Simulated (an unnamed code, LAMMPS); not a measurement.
# Glassy 69SiO2-19Al2O3-6SrO-6Li2O (mol %) (106 atoms): cheaper and dearer calculations compared, part 3 of 3

One fixed geometry of glassy 69SiO2-19Al2O3-6SrO-6Li2O (mol %) (106 atoms) is solved on a ladder of settings. A setting counts as converged where the r.m.s. difference of forces stays under 1 % of the r.m.s. force.

unnamed code; Kohn-Sham DFT, PBE, PAW (set soft_2), plane waves.

The cell: 22 Si, 12 Al, 2 Sr, 4 Li and 66 O. The quench rate of 50 K/ps is many orders above laboratory rates. The starting topology of bonds comes from the classical model. Sampling is at Γ alone, for a cell whose shortest periodic width is 12 Å.

So far. Step 7 (Accuracy high): Forces differ from the reference by 0.014 meV/Å r.m.s., 0.0011 % of their size, well within a tolerance of 1 %. Step 8 (Another try, on a changed input): The fault in the input: a moment without spin polarisation (crystal.atoms[0].spin = 2.0). The fix is to switch spin polarisation on, or take the moment out.

### Step 10. What the reference run shows

With the settings judged, the reference run is read for its physics.

Length of the force by element:

```csv
element,coordination,atoms,mean length of the force (eV/Å),spread,least,most
Al,all,12,1.68,0.746,0.667,3.02
Li,all,4,0.532,0.0574,0.464,0.609
O,all,66,1.84,0.926,0.594,4.53
Si,all,22,2.92,0.877,1.18,4.34
Sr,all,2,0.404,0.0278,0.377,0.432
```

Löwdin charges by element (they lack the spilled electrons, 0.062 e an atom on average):

```csv
element,coordination,atoms,mean charge (e),spread,least,most
Al,all,12,1.36,0.0344,1.32,1.43
Li,all,4,0.848,0.0195,0.814,0.862
O,all,66,-0.844,0.0568,-1.04,-0.770
Si,all,22,1.77,0.0313,1.71,1.82
Sr,all,2,1.84,0.006,1.83,1.85
```

States in the cell by windows of 1 eV, zero at the Fermi level; the larger projections on atomic orbitals stand beside the total:

```csv
from (eV),to (eV),total,O p,Si p
-14,-11,0.0,0.0,0.0
-11,-10,4.9,3.3,0.2
-10,-9,8.2,5.6,0.4
-9,-8,13.0,9.1,1.0
-8,-7,18.8,13.8,2.1
-7,-6,33.4,25.7,4.6
-6,-5,36.4,28.6,4.0
-5,-4,45.3,37.9,2.9
-4,-3,67.7,60.7,2.3
-3,-2,74.2,68.9,1.6
-2,-1,70.7,67.4,0.8
-1,0,22.3,21.4,0.1
0,1,1.2,1.2,0.0
1,3,0.0,0.0,0.0
3,4,2.0,0.1,0.0
4,5,11.9,0.7,0.7
```

With fixed occupations the program's Fermi level is the highest filled level; weight inside the gap is the broadening of levels at its edges.

Between -26 and -14 eV lie 144 more states.

The levels nearest the highest filled one (over half full), pooled over k-points and spins:

```csv
level less the highest filled one (eV),occupation
-0.712,2
-0.670,2
-0.581,2
-0.346,2
-0.0517,2
0,2
3.28,0
4.17,0
4.43,0
4.56,0
4.65,0
4.89,0
```

Valence density in the bc plane at fractional x = 0.384, with atoms of Si and Al and Li and O within 0.2 Å of it. It is the smooth field of the valence electrons, not physical close to the nuclei.

Values in e/Å³, 13 rows by 16 columns, each cell a mean:
```
0.2 0.2 1.6 3.6 0.8 0.6 2.6 1.3 0.1 0.0 0.1 0.3 0.2 0.1 0.7 0.9
0.2 0.1 0.2 0.2 0.1 0.5 3.6 2.0 0.2 0.1 0.1 1.6 2.6 0.1 0.2 0.3
0.1 0.2 0.1 0.0 0.0 0.1 0.4 0.3 0.5 2.1 1.5 0.4 0.4 0.0 0.0 0.0
0.0 0.0 0.0 0.0 0.0 0.3 1.4 0.8 0.4 1.3 1.0 0.1 0.0 0.0 0.0 0.0
0.0 0.0 0.0 0.0 0.1 0.5 2.0 0.7 0.1 0.1 0.1 0.5 0.7 0.1 0.0 0.0
0.0 0.0 0.0 0.1 0.2 0.2 0.3 0.4 0.1 0.0 0.1 2.4 4.4 0.5 0.0 0.0
0.0 0.0 0.0 0.1 0.3 0.3 0.9 4.1 1.6 0.1 0.1 0.5 0.9 0.3 0.2 0.1
0.1 0.1 0.1 0.1 0.1 0.1 0.4 2.3 1.1 0.1 0.5 1.6 0.7 0.5 2.1 1.1
0.3 1.0 0.9 0.1 0.0 0.0 0.0 0.1 0.2 0.2 0.8 2.5 0.7 0.2 0.7 0.6
0.2 0.4 0.3 0.0 0.0 0.0 0.0 0.1 0.4 0.2 0.1 0.1 0.1 0.0 0.2 0.3
0.2 0.0 0.0 0.0 0.0 0.1 0.1 0.1 0.1 0.1 0.0 0.0 0.0 0.1 0.2 0.4
0.0 0.0 0.0 0.1 0.1 0.2 0.2 0.1 0.0 0.0 0.2 1.4 0.9 0.1 0.1 0.1
0.1 0.1 1.1 2.7 0.6 0.2 0.2 0.1 0.0 0.0 0.4 3.7 2.4 0.2 0.2 0.2
```
Columns run along b (11.7 Å), rows up along c (11.7 Å). Atoms in or near the plane, at fractional coordinates: Si at (0.00, 0.29), Si at (0.36, 0.55), Al at (0.08, 0.89), Li at (0.75, 0.86), O at (0.41, 0.91), O at (0.20, 0.99), O at (0.75, 0.57), O at (0.47, 0.47), O at (0.73, 0.05).

Electrostatic potential energy in the bc plane at fractional x = 0.384, with atoms of Si and Al and Li and O within 0.2 Å of it. With pseudopotentials it is smooth inside the atoms' cores, unlike the true potential.

Ten even steps from '0' (-40 eV) to '9' (9 eV), each cell a mean:
```
876672004644667999999999899999878
756656568877300599999998888999768
667756899998400488999986336899998
766657999999864335889985225899999
988789999999872001543688668999999
999999999999872001521489889999999
999999999999855446876899999999999
999999999998523789999998999999999
999999999887546899999998889999999
999999999741026899999996114999999
999999998710005899999995003899999
999999999741024358999998657899999
999999999987672005999998754689999
999999999999995225667887643575469
889999999999999875656752356784358
357668999999999875665752378998764
005668999999999986667898899999730
005899999999999998889999999999730
457999999999999999999999999999875
889999999999999999999999999999998
999999999999999999999999999999999
999999999999999999999986468888999
999999888877899999999961017888999
999994115645789999999983248889999
```
Columns run along b (11.7 Å; values clipped at the 3rd and 97th percentile), rows up along c (11.7 Å). Atoms in or near the plane, at fractional coordinates: Si at (0.00, 0.29), Si at (0.36, 0.55), Al at (0.08, 0.89), Li at (0.75, 0.86), O at (0.41, 0.91), O at (0.20, 0.99), O at (0.75, 0.57), O at (0.47, 0.47), O at (0.73, 0.05).

Mean Löwdin charges: Al +1.36, Li +0.85, O -0.84, Si +1.77, Sr +1.84 e (they miss 1.2 % of the electrons, so they add up to more than the cell's charge).

### Step 11. Local order

Bonds and neighbours are counted at the geometry of the runs.

Density 2.31 g/cm³, 14.95 Å³ an atom.

g(r), total and by pair (bins of 0.2 Å):

```csv
r (Å),total,O-O,O-Si,O-Al,O-Li,O-Sr,Si-Si
1.50,1.51,0.00,5.85,0.00,0.00,0.00,0.00
1.70,3.63,0.00,8.79,9.62,0.00,0.00,0.00
1.90,0.45,0.00,0.00,2.33,2.65,0.00,0.00
2.10,0.10,0.00,0.00,0.18,1.64,0.00,0.00
2.30,0.11,0.00,0.00,0.00,2.33,0.00,0.00
2.50,0.84,1.93,0.00,0.14,0.37,1.50,0.00
2.70,1.81,4.15,0.00,0.11,0.98,2.58,0.00
2.90,0.80,1.67,0.00,0.10,1.13,0.60,0.00
3.10,0.95,0.70,0.09,0.17,0.00,0.96,5.74
3.30,0.75,0.45,0.40,0.88,1.32,0.00,1.98
3.50,0.77,0.54,1.02,1.10,1.14,0.38,0.00
3.70,0.84,0.51,1.27,1.56,0.71,0.70,0.00
3.90,1.10,0.44,1.96,1.47,1.73,0.94,0.33
4.10,1.30,0.86,2.11,1.69,1.41,0.86,0.46
4.30,1.23,0.88,1.67,1.69,1.54,1.54,0.55
4.50,0.93,0.96,0.58,1.37,1.17,1.43,1.16
4.70,0.92,1.14,0.61,0.65,1.18,1.07,1.18
4.90,0.98,1.44,0.61,0.36,0.59,1.19,0.98
5.10,1.11,1.52,0.70,0.73,0.46,1.48,1.51
5.30,1.06,1.29,0.85,0.79,0.76,0.52,1.29
5.50,0.99,1.15,0.86,0.79,0.94,0.81,1.27
5.70,0.92,0.74,1.02,1.06,0.81,1.16,0.80
```

The surroundings of O58, whose charge lies farthest from its element's mean, nearest first, numbered as they follow in the input and with coordinates relative to it.

```csv
atom,x,y,z,distance (Å),Löwdin charge (e),Fx,Fy,Fz (eV/Å)
O58,0.00,0.00,0.00,0.00,-1.04,-2.01,-2.45,-1.86
Si11,0.77,1.30,0.37,1.55,1.71,1.15,1.51,-0.95
Sr35,0.20,-2.44,-0.38,2.47,1.83,-0.17,0.29,-0.27
O78,0.36,1.80,1.82,2.58,-0.80,-0.80,1.49,0.82
O48,2.33,1.21,0.21,2.64,-0.85,1.36,-0.04,0.18
O93,0.27,2.56,-0.67,2.66,-0.86,-0.74,-1.16,-0.10
Sr36,-1.31,0.95,-2.21,2.74,1.85,0.04,0.36,0.11
O89,2.34,-1.46,2.37,3.64,-0.85,-0.48,-2.09,-3.29
O105,3.13,-0.42,-1.93,3.70,-0.93,-1.08,-1.03,0.38
Si20,-0.01,1.61,3.34,3.71,1.82,1.90,-0.26,1.18
O85,-1.24,-2.17,-2.81,3.76,-1.03,-0.34,1.73,3.18
Al28,3.70,0.49,-0.60,3.78,1.38,-1.05,-0.69,0.51
O63,0.83,0.27,3.75,3.85,-0.80,-1.59,0.48,0.37
```

### Step 12. What came out

- free energy per atom: -621.8565 eV/atom
- pressure: 3.36 GPa
- r.m.s. force component: 1.287 eV/Å
- gap (highest filled to lowest empty level): 3.283 eV
- wall time of the 5 DFT runs: 3 min

**Reading.** Tightening the reference moves its forces by 0.0011 % with the preset high at the same cutoff, within the tolerance. No finished run tests a higher cutoff or a denser k-mesh on its own, so convergence there is open. Among the changes of functional, dispersion, potentials or spin set against this reference, JTH PAW set (1380 eV) moves the forces most, by 96 meV/Å r.m.s. (7.4 %).

Between filled and empty levels lie 3.28 eV (at Γ alone); a semilocal functional tends to put such gaps too low. In a disordered cell it changes from sample to sample, and tail or defect levels can set it.

What to keep in mind: The force components of 1.3 eV/Å r.m.s. reflect the temperature of the frame as well as the gap between the generating potential and DFT. The pressure of 3.4 GPa is that of one thermal frame, in which the classical model's bond lengths enter as well as the volume, without the kinetic term.

Wall times in the study that this comes from, which may hold more runs than are used here (SrLi2Al6Si11O33, 106 atoms), on shared hosts:

| program | run | level | k-mesh | cutoff | hardware | runs | wall time |
| --- | --- | --- | --- | --- | --- | --- | --- |
| unnamed code | SCF and DOS | PBE | 1×1×1 | 420 eV | 8 threads of Arm Neoverse V1 | 2 | 15 to 17 s each |
| unnamed code | SCF and DOS | BLYP | 1×1×1 | 420 eV | 8 threads of Arm Neoverse V1 | 1 | 15 s |
| unnamed code | SCF and DOS | PBE | 1×1×1 | 1380 eV | 8 threads of Arm Neoverse V1 | 1 | 1.9 min |
| unnamed code | SCF and DOS | PBE+D3(BJ) | 1×1×1 | 420 eV | 8 threads of Arm Neoverse V1 | 1 | 15 s |

[Logs are printed without paths, hosts, clocks, repeated set-up lines and the standing remarks that a program may print on its own settings, such as how far it seeks lower states.]

[Hosts, paths, dates, database ids (printed as entryN), source tags and the programs' standing remarks are cut or masked in the printed files.]
